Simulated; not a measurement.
Records of electronic-structure calculations.

**The Ta2NOS MXene monolayer between two gates**

The cell holds 5 atoms: 1 S, 2 Ta, 1 N and 1 O. Its edges and angles: a = 3.191 Å, b = 3.191 Å, c = 40.522 Å, α = 90.0°, β = 90.0°, γ = 120.0°. Vacuum lies along c.

```xyz
5
Lattice="3.1913 0.0000 0.0000 -1.5956 2.7637 0.0000 0.0000 0.0000 40.5220" Properties=species:S:1:pos:R:3
S     0.0000    1.8425   17.7500
Ta    1.5956    0.9212   19.3718
N     0.0000    0.0000   20.6107
Ta    0.0000    1.8425   21.7217
O     1.5956    0.9212   22.7720
```

```yaml
method: plane-wave DFT, PBE-D3(BJ), built-in PAW (and 1 further level or step)
program: unnamed code
settings_of_one_run: cutoff 420 eV, 54×54×1 k-mesh, Fermi-Dirac occupations, smearing width 0.02585 eV, 1 layers, stack Ta2NOS MXene monolayer, gates two, alike, added electrons 0, PAW set soft 2, distance from the layer to a gate 5 Å
cost: 10 runs, 21 min in all on 4 threads of Arm Neoverse V2, shared host (the runs of this entry)
notes: The program’s warnings: xc potential rough in thin density. The first relaxation ran with spin and lost its moment, and the later runs have none; other magnetic states were not tried. Spin-orbit coupling is left out, which matters for the bands of elements this heavy. The MXene’s terminations sit over the metal atoms of its far layer; the site over carbon or nitrogen, which some compounds prefer, was not run.
gap_with_uncharged_gates: none
gate_voltage_at_10x1e13_holes_per_cm2: -3.93 V
gate_voltage_at_10x1e13_electrons_per_cm2: +3.87 V
total_capacitance_near_6p5x1e13_holes_per_cm2: 4.06 µF/cm²
```

Putting 10×10¹³ holes per cm² on the layer takes -3.93 V on the gates; how far the Fermi level moves against the bands is taken for single layers without spin and with an even electron count alone. Plates 5 Å apart on both sides would give 3.54 µF/cm² in vacuum; the computed total runs from 4.1 to 4.15 µF/cm². A value over that of the plates means that the screening charge has its centre outside the outer atoms; a low density of states works the other way.

[Logs are printed without paths, hosts, clocks, repeated set-up lines and the standing remarks that a program may print on its own settings, such as how far it seeks lower states.]

[Hosts, paths, dates, database ids (printed as entryN), source tags and the programs' standing remarks are cut or masked in the printed files.]

[Maps of the electrostatic potential energy from the program leave out the sawtooth potential of an applied field or a dipole correction, so their vacuum need not be flat; planar profiles and work functions include it.]
